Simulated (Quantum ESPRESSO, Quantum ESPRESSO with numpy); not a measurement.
# Band extrema and thermoelectric coefficients of KCuBr2 (invented, CuAu-ordered zincblende type), part 8 of 8

How do electrons and holes move in KCuBr2 (invented, CuAu-ordered zincblende type)? Find the band edges, their curvature and the transport coefficients against doping.

Quantum ESPRESSO 7.5; DFT PBEsol, scalar-relativistic, plane waves, GBRV ultrasoft pseudopotentials.

So far. Step 6 (Bands along a path): The path shows an indirect gap of 1.22 eV (valence top between M and Γ, conduction bottom at Γ). The least direct gap is 1.27 eV. Step 9 (Effective masses): The refined gap is 1.214 eV, 41 meV under the value on the ground-state mesh, which misses an extremum.

### 10. Transport from the interpolated bands

The bands are interpolated by star functions and summed on a fine mesh. With rigid bands and one relaxation time τ, the Seebeck coefficient is free of τ and the conductivities scale with it.

This step: DFT PBEsol, scalar-relativistic, plane waves, GBRV ultrasoft pseudopotentials (Quantum ESPRESSO with numpy post-processing).

This step gave:

```yaml
hole_density_of_states_mass_at_300_k: 8.95 m_e, all valleys
electron_density_of_states_mass_at_300_k: 0.323 m_e, all valleys; rough where light
gap_used: 1.214 eV
```

Rigid bands, constant relaxation time; rows that the mesh does not resolve are left out; y agrees with x. Transport, by row, the first 40 of 47 rows:

| T (K) | doping (cm^-3, + holes) | mu - E_VBM (eV) | S x (uV/K) | S z (uV/K) | sigma/tau x (1/(Ω m s)) | sigma/tau z (1/(Ω m s)) | kappa_e/tau x (W/(m K s)) | kappa_e/tau z (W/(m K s)) | S² sigma/tau x (W/(m K² s)) | S² sigma/tau z (W/(m K² s)) | R_H, B along z (cm³/C) | Lorenz number (1e-8 V²/K²) | conductivity mass (m_e) | minority/majority carriers | mean S with tau ~ 1/DOS (uV/K) |
| --- | --- | --- | --- | --- | --- | --- | --- | --- | --- | --- | --- | --- | --- | --- | --- |
| 300 | -1.00e21 | 2.053 | -12.5 | -12.2 | 5.16e19 | 4.84e19 | 3.77e14 | 3.54e14 | 8.10e9 | 7.19e9 | -0.00587 | 2.44 | 0.558 | 2.20e-35 | -2.4 |
| 300 | -3.00e20 | 1.646 | -24.5 | -25.3 | 1.98e19 | 1.86e19 | 1.44e14 | 1.34e14 | 1.19e10 | 1.19e10 | -0.0205 | 2.41 | 0.435 | 5.00e-28 | -10.5 |
| 300 | -1.00e20 | 1.436 | -47.4 | -48.4 | 7.62e18 | 6.91e18 | 5.34e13 | 4.87e13 | 1.71e10 | 1.62e10 | -0.0622 | 2.34 | 0.382 | 5.00e-24 | -24.8 |
| 300 | -3.00e19 | 1.314 | -95.7 | -96.4 | 2.48e18 | 2.23e18 | 1.61e13 | 1.45e13 | 2.28e10 | 2.07e10 | -0.208 | 2.16 | 0.352 | 1.90e-21 | -61.9 |
| 300 | -1.00e19 | 1.252 | -164.8 | -165.4 | 8.58e17 | 7.68e17 | 5.11e12 | 4.58e12 | 2.33e10 | 2.10e10 | -0.622 | 1.99 | 0.34 | 6.10e-20 | -121.9 |
| 300 | -3.00e18 | 1.209 | -257.5 | -258 | 2.61e17 | 2.33e17 | 1.48e12 | 1.33e12 | 1.73e10 | 1.55e10 | -2.08 | 1.89 | 0.336 | 1.10e-18 | -208.6 |
| 300 | -1.00e18 | 1.177 | -348.7 | -349.1 | 8.74e16 | 7.80e16 | 4.87e11 | 4.38e11 | 1.06e10 | 9.51e9 | -6.23 | 1.86 | 0.334 | 1.20e-17 | -297.8 |
| 300 | -1.00e17 | 1.115 | -545.5 | -545.8 | 8.76e15 | 7.82e15 | 4.84e10 | 4.36e10 | 2.61e9 | 2.33e9 | -62.3 | 1.85 | 0.334 | 1.20e-15 | -493.7 |
| 300 | 1.00e17 | 0.2278 | 960.8 | 872.9 | 8.90e14 | 1.12e14 | 5.08e9 | 2.36e8 | 8.22e8 | 85300000 | 49.3 | 1.83 | 4.47 | 1.20e-15 | 885.7 |
| 300 | 1.00e18 | 0.1683 | 762.4 | 674.4 | 8.90e15 | 1.12e15 | 5.08e10 | 2.36e9 | 5.17e9 | 5.09e8 | 4.93 | 1.83 | 4.47 | 1.20e-17 | 687.3 |
| 300 | 3.00e18 | 0.1399 | 667.8 | 579.8 | 2.67e16 | 3.35e15 | 1.52e11 | 7.07e9 | 1.19e10 | 1.13e9 | 1.64 | 1.83 | 4.47 | 1.40e-18 | 592.7 |
| 300 | 1.00e19 | 0.1087 | 564.2 | 476 | 8.89e16 | 1.11e16 | 5.08e11 | 2.35e10 | 2.83e10 | 2.52e9 | 0.493 | 1.83 | 4.48 | 1.20e-19 | 489.3 |
| 300 | 3.00e19 | 0.08 | 470.1 | 381.4 | 2.66e17 | 3.30e16 | 1.52e12 | 7.05e10 | 5.87e10 | 4.80e9 | 0.164 | 1.84 | 4.49 | 1.40e-20 | 395.5 |
| 300 | 1.00e20 | 0.0481 | 368.3 | 278 | 8.75e17 | 1.05e17 | 5.04e12 | 2.34e11 | 1.19e11 | 8.14e9 | 0.0485 | 1.85 | 4.56 | 1.20e-21 | 294.7 |
| 300 | 3.00e20 | 0.0175 | 278.9 | 184.1 | 2.54e18 | 2.81e17 | 1.49e13 | 6.92e11 | 1.98e11 | 9.51e9 | 0.0157 | 1.9 | 4.73 | 1.20e-22 | 208.7 |
| 300 | 1.00e21 | -0.0209 | 190.7 | 85.4 | 7.80e18 | 6.38e17 | 4.79e13 | 2.27e12 | 2.84e11 | 4.65e9 | 0.00429 | 2.01 | 5.2 | 8.20e-24 | 133.9 |
| 600 | -1.00e21 | 2.048 | -25 | -24.5 | 5.13e19 | 4.82e19 | 7.42e14 | 6.96e14 | 3.21e10 | 2.89e10 | -0.00587 | 2.41 | 0.56 | 1.30e-17 | -4.3 |
| 600 | -3.00e20 | 1.639 | -48.7 | -50 | 1.97e19 | 1.84e19 | 2.75e14 | 2.57e14 | 4.66e10 | 4.60e10 | -0.0205 | 2.33 | 0.439 | 1.10e-13 | -22 |
| 600 | -1.00e20 | 1.425 | -90.9 | -92.7 | 7.45e18 | 6.80e18 | 9.68e13 | 8.91e13 | 6.15e10 | 5.84e10 | -0.0623 | 2.17 | 0.389 | 2.20e-11 | -53.2 |
| 600 | -3.00e19 | 1.291 | -163.9 | -165.3 | 2.39e18 | 2.16e18 | 2.84e13 | 2.60e13 | 6.43e10 | 5.90e10 | -0.208 | 1.99 | 0.365 | 9.70e-10 | -117.1 |
| 600 | -1.00e19 | 1.21 | -247.3 | -248.6 | 8.18e17 | 7.36e17 | 9.25e12 | 8.43e12 | 5.00e10 | 4.55e10 | -0.625 | 1.89 | 0.357 | 1.40e-8 | -196.2 |
| 600 | -3.00e18 | 1.139 | -346.7 | -348 | 2.48e17 | 2.22e17 | 2.74e12 | 2.50e12 | 2.98e10 | 2.69e10 | -2.08 | 1.85 | 0.353 | 1.80e-7 | -293.6 |
| 600 | -1.00e18 | 1.08 | -440.1 | -441.3 | 8.28e16 | 7.43e16 | 9.11e11 | 8.30e11 | 1.60e10 | 1.45e10 | -6.25 | 1.84 | 0.352 | 1.70e-6 | -386.3 |
| 600 | -1.00e17 | 0.9599 | -637.9 | -639.2 | 8.29e15 | 7.44e15 | 9.15e10 | 8.28e10 | 3.37e9 | 3.04e9 | -62.5 | 1.84 | 0.352 | 1.80e-4 | -583.9 |
| 600 | 1.00e17 | 0.5127 | 1051 | 892.8 | 7.63e14 | 4.54e13 | 1.22e10 | 4.45e9 | 8.44e8 | 36200000 | 33.2 | 3.06 | 5.38 | 1.80e-4 | 405.7 |
| 600 | 1.00e18 | 0.3937 | 857.6 | 761.3 | 7.62e15 | 4.41e14 | 7.04e10 | 2.85e9 | 5.60e9 | 2.56e8 | 3.46 | 1.53 | 5.39 | 1.80e-6 | 815.1 |
| 600 | 3.00e18 | 0.3369 | 763 | 667.2 | 2.28e16 | 1.32e15 | 2.10e11 | 7.41e9 | 1.33e10 | 5.88e8 | 1.15 | 1.51 | 5.39 | 2.00e-7 | 727.7 |
| 600 | 1.00e19 | 0.2746 | 659.3 | 563.6 | 7.61e16 | 4.40e15 | 6.98e11 | 2.43e10 | 3.31e10 | 1.40e9 | 0.346 | 1.51 | 5.4 | 1.80e-8 | 624.9 |
| 600 | 3.00e19 | 0.2176 | 564.7 | 469.1 | 2.28e17 | 1.31e16 | 2.09e12 | 7.26e10 | 7.28e10 | 2.89e9 | 0.115 | 1.51 | 5.4 | 1.90e-9 | 530.6 |
| 600 | 1.00e20 | 0.1548 | 461.3 | 365.8 | 7.60e17 | 4.30e16 | 6.97e12 | 2.42e11 | 1.62e11 | 5.75e9 | 0.0343 | 1.51 | 5.41 | 1.70e-10 | 428.1 |
| 600 | 3.00e20 | 0.0963 | 367.6 | 272.4 | 2.27e18 | 1.23e17 | 2.08e13 | 7.20e11 | 3.06e11 | 9.12e9 | 0.0112 | 1.52 | 5.45 | 1.90e-11 | 336.8 |
| 600 | 1.00e21 | 0.0281 | 266.8 | 173.9 | 7.45e18 | 3.50e17 | 6.85e13 | 2.34e12 | 5.30e11 | 1.06e10 | 0.00315 | 1.52 | 5.54 | 1.50e-12 | 243.7 |
| 900 | -3.00e20 | 1.628 | -72.1 | -73.5 | 1.93e19 | 1.81e19 | 3.89e14 | 3.61e14 | 1.01e11 | 9.78e10 | -0.0206 | 2.23 | 0.447 | 9.00e-9 | -34.8 |
| 900 | -1.00e20 | 1.406 | -127.7 | -130 | 7.24e18 | 6.64e18 | 1.33e14 | 1.23e14 | 1.18e11 | 1.12e11 | -0.0624 | 2.05 | 0.4 | 4.80e-7 | -81.2 |
| 900 | -3.00e19 | 1.253 | -211.8 | -213.9 | 2.30e18 | 2.09e18 | 3.94e13 | 3.64e13 | 1.03e11 | 9.55e10 | -0.209 | 1.92 | 0.38 | 1.10e-5 | -159.1 |
| 900 | -1.00e19 | 1.149 | -299.9 | -301.9 | 7.80e17 | 7.07e17 | 1.30e13 | 1.20e13 | 7.01e10 | 6.44e10 | -0.626 | 1.86 | 0.373 | 1.30e-4 | -244.7 |
| 900 | -3.00e18 | 1.049 | -400.8 | -403 | 2.36e17 | 2.14e17 | 3.98e12 | 3.58e12 | 3.79e10 | 3.47e10 | -2.08 | 1.87 | 0.37 | 0.0016 | -344.9 |
| 900 | -1.00e18 | 0.9628 | -491.6 | -495.8 | 7.99e16 | 7.22e16 | 1.60e12 | 1.22e12 | 1.93e10 | 1.78e10 | -6.16 | 2.11 | 0.369 | 0.014 | -437.4 |
| 900 | -1.00e17 | 0.8285 | -572.6 | -641.1 | 1.49e16 | 1.29e16 | 1.80e12 | 2.72e11 | 4.88e9 | 5.32e9 | -31.8 | 10.1 | - | 0.45 | -584.9 |
| 900 | 1.00e17 | 0.7663 | -413 | -698.6 | 7.73e15 | 5.85e15 | 3.13e12 | 2.22e11 | 1.32e9 | 2.86e9 | -52.6 | 33.8 | - | 0.45 | -653 |

Mean of the diagonal. Table of Seebeck coefficient by p-type doping:

| p-type doping (cm^-3) | 300 K (μV/K) | 600 K (μV/K) | 900 K (μV/K) |
| --- | --- | --- | --- |
| 1.0e17 | 932 | 998 | -508 |
| 1.0e18 | 733 | 826 | 267 |
| 3.0e18 | 638 | 731 | 583 |
| 1.0e19 | 535 | 627 | 643 |
| 3.0e19 | 441 | 533 | 568 |
| 1.0e20 | 338 | 430 | 467 |
| 3.0e20 | 247 | 336 | 373 |
| 1.0e21 | 156 | 236 | 270 |

The density of states has structure finer than the step of the table below, so its rows give means over 0.1 eV, whole bins alone (the curve runs from -1.5 to 2.7 eV). Peaks (eV: height): -1.08: 24.0, -0.92: 18.5, -0.86: 14.8, -0.70: 9.69, -0.58: 13.0, -0.14: 10.3.

The density of states by energy, zero at the valence-band maximum; means over each step:

| energy (eV) | density of states (states/eV/cell) |
| --- | --- |
| -1.2 | 0 |
| -1.1 | 10.0 |
| -1.0 | 15.4 |
| -0.9 | 13.1 |
| -0.8 | 7.25 |
| -0.7 | 7.19 |
| -0.6 | 8.86 |
| -0.5 | 7.30 |
| -0.4 | 5.92 |
| -0.3 | 6.86 |
| -0.2 | 7.77 |
| -0.1 | 8.49 |
| 0.0 | 1.86 |
| 0.1 | 0 |
| 0.2 | 0 |
| 0.3 | 0 |
| 0.4 | 0 |
| 0.5 | 0 |
| 0.6 | 0 |
| 0.7 | 0 |
| 0.8 | 0 |
| 0.9 | 0 |
| 1.0 | 0 |
| 1.1 | 0 |
| 1.2 | 0.00760 |
| 1.3 | 0.0485 |
| 1.4 | 0.0799 |
| 1.5 | 0.108 |
| 1.6 | 0.139 |
| 1.7 | 0.168 |
| 1.8 | 0.199 |
| 1.9 | 0.231 |
| 2.0 | 0.271 |
| 2.1 | 0.314 |
| 2.2 | 0.362 |
| 2.3 | 0.409 |
| 2.4 | 0.475 |
| 2.5 | 0.560 |
| 2.6 | 0.694 |

The hot, lightly doped rows show conduction by both carriers. Its onset is set by the gap, which a semilocal level does not get right.

Settings: bands on 14×14×10 points, 1385 star functions (5 a point), sums on 81×81×55; no shift of the gap.

The thermal density-of-states mass of electrons, 0.32 mₑ, agrees with 0.32 mₑ from the curvature and the valley count.

### 11. Outcome

| Item | Value |
| --- | --- |
| gap | 1.214 eV, indirect |
| valence-band maximum | Γ–M at 0.16 |
| conduction-band minimum | Γ |
| electron masses (mₑ) | 0.305, 0.305, 0.344 |
| hole masses (mₑ) | 1.69, 1.78, 4.2 |
| hole valleys | 4 |
| Seebeck coefficient at 300 K, n-type 1e19 cm⁻³ (x, y, z) | -165, -165, -165 µV/K |
| Seebeck coefficient at 300 K, p-type 1e19 cm⁻³ (x, y, z) | 564, 564, 476 µV/K |

In words: KCuBr2 (invented, CuAu-ordered zincblende type) has an indirect gap of 1.21 eV at this level, from Γ–M at 0.16 to Γ, with conductivity masses of 0.32 mₑ (from the curvature) for electrons and 2.2 mₑ for holes. The conduction valley is nearly isotropic. At 1e20 cm⁻³ and 300 K the power factor over τ is larger for holes, by a factor of 4.9; equal relaxation times are assumed, which favours heavy bands. At low doping and high temperature, carriers excited across this gap cut the Seebeck coefficient and raise the Lorenz number. Between 1e17 and 1e18 cm⁻³ the Seebeck coefficient of holes falls by 198 µV/K, the (k/e) ln 10 = 198 µV/K a decade of a non-degenerate gas. Holes this heavy tend to trap themselves as small polarons, for which band transport fails. Semilocal functionals usually give gaps that are too small, and light masses that are too light along with them. Spin–orbit coupling is left out, which can shift and split bands of the heavier elements. The structure was built on a prototype and is not known to exist; its stability against other structures was not tested.

Measured cost of this study's runs, whether or not they are used above (Quantum ESPRESSO's pw.x, PBEsol, KCuBr2, 4 atoms, cutoff 45 Ry), all on 4 MPI ranks of Arm Neoverse V2, shared host:

| run | k-mesh | dense mesh | runs | wall time |
| --- | --- | --- | --- | --- |
| SCF | 4×4×4 | – | 1 | 25 s |
| cell relaxation | 6×6×4 | – | 1 | 17 min |
| SCF | 6×6×4 | – | 1 | 44 s |
| states at fixed density | 14×14×10 | 14×14×10 | 1 | 3 min |
| bands at fixed density | – | – | 4 | 19 s to 2.5 min each |

Each time is that of one step. Some steps read the files of earlier runs, which need not all be listed here.

[Launcher and loader lines and one remark on files are left out of these logs.]

[Logs are printed without paths, hosts, clocks, repeated set-up lines and the standing remarks that a program may print on its own settings, such as how far it seeks lower states.]

[Hosts, paths, dates, database ids (printed as entryN), source tags and the programs' standing remarks are cut or masked in the printed files.]
